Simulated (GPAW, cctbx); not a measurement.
## MgSiP2: deformation density and structure factors from DFT

Question: by how much does bonding change the X-ray structure factors of MgSiP2, and what does a routine refinement make of it?

The structure was built from the chalcopyrite structure type, with a starting volume within about 10 % of a database entry's, and then relaxed; it need not be the stable form. All numbers below are calculated.

## Step 1: Find the equilibrium geometry

The density hangs on the geometry, so cell and atoms are relaxed first, with the symmetry held. The cutoff is set higher than for the density because stress converges slowly with plane waves.

Settings: GPAW 26.7.0, PBE, 570 eV, 4×4×4 k-points, Fermi–Dirac width 0.1 eV, BFGS to 0.03 eV/Å.

```text
cell
1.0
     5.317403260    0.000000000    0.000000000
     0.000000000    5.317403260    0.000000000
    -2.658701630   -2.658701630    5.237642211
P Mg Si
4 2 2
Direct
0.625000000 0.130000000 0.750000000
0.125000000 0.620000000 0.750000000
0.380000000 0.375000000 0.250000000
0.870000000 0.875000000 0.250000000
0.000000000 0.000000000 0.000000000
0.250000000 0.750000000 0.500000000
0.500000000 0.500000000 0.000000000
0.750000000 0.250000000 0.500000000
```

```console
$ OMP_NUM_THREADS=1 mpirun -n 4 gpaw python run.py > gpaw.log
```

```text
BFGS:    0      -37.222668        2.370410
BFGS:    1      -37.606605        1.868051
BFGS:    2      -38.495858        1.153102
BFGS:    3      -38.566788        1.033128
...
BFGS:   12      -38.932180        0.217974
BFGS:   13      -38.950195        0.115778
BFGS:   14      -38.954207        0.029368
cell  5.7503 5.7503 6.5399  116.08 116.08 90.00
volume 169.373 A^3, largest force 0.027 eV/A, largest stress 0.19 GPa
```

The cell moved far, while the k-mesh and basis were chosen for the start, so the final shape may be somewhat biased.

After 14 steps the volume has changed by +14.4 % and the energy by -1.732 eV; the largest stress left is 0.19 GPa. It took 4.5 min on 4 cores of Arm Neoverse V1 (shared host), peak memory 1.4 GiB.

Relaxed structure: I-42d (no. 122), a = 5.7503 Å, b = 5.7503 Å, c = 10.2444 Å, α = 90.00°, β = 90.00°, γ = 90.00°.

| atom | mult. | x | y | z |
| --- | --- | --- | --- | --- |
| P1 | 8 | 0.7087 | 1/4 | 1/8 |
| Si1 | 4 | 1/2 | 0 | 1/4 |
| Mg1 | 4 | 0 | 1/2 | 1/4 |

## Step 2: Density and charge transfer

X-rays see the whole electron density, so the PAW density is rebuilt with its core regions. Subtracting spherical free atoms from the same code cancels the cores and leaves the deformation density Δρ, the part due to bonding.

Settings: PBE, 450 eV, 5×5×5 k-points, Fermi–Dirac width 0.1 eV; primitive cell of 8 atoms.

```console
$ OMP_NUM_THREADS=1 mpirun -n 4 gpaw python run.py > gpaw.log
```

```text
|iter:   1|       0s |  -39.810299 | +0.10 |       |
|iter:   2|       1s |  -39.663408 | -1.60 | -0.98 |
|iter:   3|       2s |  -38.955046 | -0.98 | -1.01 |
...
|iter:   8|       9s |  -38.912079c| -6.04 | -3.66 |
|iter:   9|      10s |  -38.912080c| -7.32 | -4.40c|
|iter:  10|      11s |  -38.912080c| -8.15c| -5.06c|
```

```text
gpts.py:43: UserWarning: Initial realspace grid (30,30,32) inconsistent with symmetries.
gpts.py:43: UserWarning: Initial realspace grid (30,30,32) inconsistent with symmetries.
gpts.py:43: UserWarning: Initial realspace grid (30,30,32) inconsistent with symmetries.
gpts.py:43: UserWarning: Initial realspace grid (30,30,32) inconsistent with symmetries.
gpts.py:70: UserWarning: Using symmetrized grid: (32,32,32).
gpts.py:70: UserWarning: Using symmetrized grid: (32,32,32).
gpts.py:70: UserWarning: Using symmetrized grid: (32,32,32).
gpts.py:70: UserWarning: Using symmetrized grid: (32,32,32).
grid (64, 64, 64)  electrons 112.000  moved by bonding 2.143 e
deformation density beyond 0.5 A of the nuclei: max 0.196, min -0.113 e/A^3
atom        x       y       z   Voronoi charge  moment
P 1    0.8337  0.3750  0.2500     -0.240       0.00
P 2    0.4163  0.8750  0.2500     -0.240       0.00
P 3    0.1250  0.1663  0.7500     -0.240       0.00
P 4    0.6250  0.5837  0.7500     -0.240       0.00
Si5    0.7500  0.2500  0.5000      0.155       0.00
Si6    0.5000  0.5000  0.0000      0.155       0.00
Mg7    0.2500  0.7500  0.5000      0.324       0.00
Mg8    0.0000  0.0000  0.0000      0.324       0.00
mean inner potential of superposed free atoms 12.294 V
total magnetic moment 0.000 muB
```

Deformation density in a plane through the shortest contact of the P atom at the origin, in 0.01 e/Å³ (clipped at ±99); x from -1.6 to 3.9 Å, y from 2.4 down to -2.4 Å:

```text
 -5   .   .  -8  -7  -4  -2  -2  -2  -2  -1  -1  -1  -1  -1  -1
  3   .   .  -7  -9  -5  -3  -2  -2  -2  -1  -1  -1  -1  -1  -1
  2  -5  -1   2   1   0  -1  -2  -2  -2  -2  -1  -1  -1  -1  -1
 -1  -3   7  17  13   4   0  -1  -2  -4  -5  -3  -1  -1  -1  -2
 -1   1   9  17  11   0  -1   3   1  -6 -10  -7  -3  -2  -2  -2
 -2  -1   0   0   .  -6   0  12  10  -2  -5   .  -7  -6  -3  -2
 -2  -3  -6  -8   .   .   5  18  16   3   .   .  -8 -10  -5  -3
 -1  -1   1   2   .  -7  -2   9   8  -3  -4   .  -4  -5  -3  -2
 -1   1   4   7   3  -4  -4   0   0  -3   1  11  12   5   1   0
 -1   0   2   3   2  -1  -2  -2  -1   1   8  17  17   8   3   2
 -2  -1  -1   0   0  -1  -2  -2  -1   1   4   7   4  -3   1   7
 -2  -2  -2  -1  -1  -1  -1  -1  -1   0  -1  -5   .   .   4  12
 -2  -2  -1  -1  -1  -1  -1  -1  -1   0   0  -1   .   .   4  10
```

Atoms in or within 0.15 Å of the plane: P (0.0, 0.0), Si (2.3, 0.0), Si (-1.0, 2.0) Å. Dots mark points within about 0.45 Å of a nucleus; large values next to them are atomic features.

P gains most (-0.24 e) and Mg loses most (+0.32 e), as electronegativity suggests. Such charges fall far short of formal ones, since overlapping free atoms already put density on their neighbours. Along the shortest contact from the P atom at the map's origin, P–Si at 2.27 Å, Δρ is +0.19 e/Å³ at the midpoint: a bond charge, the mark of covalency. At the midpoints of other shortest contacts it is +0.09 (P–Mg, 2.55 Å) e/Å³. Point values carry grid noise of about 0.01 e/Å³. The run needed 10 iterations, 19 s.

## Step 3: From the density to structure factors

The Fourier components of Δρ, added to those of the free atoms, give the static X-ray structure factors; the Mott–Bethe relation turns them into the Fourier components V of the potential that fast electrons feel.

```text
static structure factors of the conventional cell: F in electrons, V (Mott-Bethe) in volts
   h  k  l      d  |F| table  |F| free   |F| DFT   change   |V| free  |V| DFT  change %
   1  0  1  5.0144    18.184    18.148    18.479    0.331     0.982    0.869    -11.5
   1  1  2  3.1847   119.152   119.392   120.873    1.481     4.996    4.793     -4.1
   1  0  3  2.9361     8.187     8.151     8.431    0.279     0.183    0.150    -17.8
   2  0  0  2.8752     4.696     4.748     5.925    1.177     0.377    0.245    -34.9
   0  0  4  2.5611     9.228     9.359     9.723    0.364     0.589    0.557     -5.5
   2  0  2  2.5072     5.434     5.445     5.447    0.002     0.207    0.207     -0.1
   2  1  1  2.4942    21.931    21.951    22.068    0.117     0.793    0.779     -1.7
   2  1  3  2.0543    22.207    22.283    22.040   -0.243     0.810    0.822      1.5
   2  2  0  2.0330   133.545   133.574   133.030   -0.544     4.176    4.206      0.7
   1  0  5  1.9300     7.230     7.170     7.021   -0.149     0.129    0.136      5.8
   2  0  4  1.9124   134.907   134.898   134.440   -0.458     4.019    4.042      0.6
   3  0  1  1.8841    23.320    23.281    23.100   -0.181     0.632    0.640      1.4
   3  1  0  1.8184     9.083     9.092     9.063   -0.029     0.275    0.276      0.5
   3  1  2  1.7136    86.318    86.246    85.183   -1.063     2.329    2.372      1.8
```

The largest X-ray change is +1.48 e on 112, 1.2 % of |F|. For electrons V goes as (Z − F)/g², and among components above 0.1 V the largest relative change is this: |V| of 200 moves by -34.9 % (0.38 to 0.24 V) against +24.8 % in |F|. The last three rows still change by up to 1.06 e; the table stops while the angles are still low. The tabulated Hartree–Fock atoms differ from the free DFT atoms by up to 0.24 e, so the choice of reference atom matters too.

## Step 4: What a spherical-atom refinement makes of it

Routine crystallography fits spherical atoms. To see the bias, intensities are simulated from tabulated atoms plus the DFT change ΔF, so that bonding alone can misfit (7522 reflections of the full sphere, merged to the counts below, to 0.45 Å, 1 % proportional noise plus counting noise, assumed isotropic U as listed, Δρ smeared by the mean U) and refined with cctbx over different ranges.

| range | data | R1 | GooF | U P1 (true 0.0114) | U Si1 (true 0.0116) | U Mg1 (true 0.0122) | largest shift (Å) | Δρ max, min (e/Å³) |
| --- | --- | --- | --- | --- | --- | --- | --- | --- |
| all data | 986 | 0.0079 | 1.14 | 0.0113 | 0.0115 | 0.0122 | 0.0002 | 0.13, -0.11 |
| low resolution, d > 0.84 | 151 | 0.0070 | 1.94 | 0.0111 | 0.0113 | 0.0119 | 0.0003 | 0.10, -0.08 |
| high order, d < 0.75 | 772 | 0.0090 | 0.92 | 0.0114 | 0.0116 | 0.0122 | 0.0002 | 0.06, -0.08 |
| occupancies free, d > 0.7 | 261 | 0.0064 | 1.62 | 0.0113 | 0.0114 | 0.0122 | 0.0002 | 0.10, -0.08 |

With all data GooF is 1.14, diluted by the many high-angle data; the misfit shows at low resolution; the top residual peak, near noise level, lies 1.11 Å from P and 1.20 Å from Si, between them. No U is off by more than 3 s.u. at low resolution. With P1 held at 1 and the scale free, the other occupancies refine to Si1 0.997(0.002) and Mg1 1.002(0.002), within three s.u. of full.

## Step 5: Answer

Bonding moves 2.14 e in the primitive cell of MgSiP2 and changes the structure factors of the conventional cell in the table above by at most 1.48 e (112, 1.2 %), and among reflections above 2 % of the strongest by up to 24.8 % (200). The shortest bond, P–Si, has Δρ = +0.19 e/Å³ at its midpoint, a covalent bond charge. With all data GooF is 1.14, diluted by the many high-angle data. Limits: static density, frozen cores, no spin–orbit coupling.

[Outputs are excerpts: Python notices, other lines and further rows are left out; steps that failed or that the build refused (PBEsol, TPSS) are not shown.]

[Logs are printed without paths, hosts, clocks, repeated set-up lines and the standing remarks that a program may print on its own settings, such as how far it seeks lower states.]
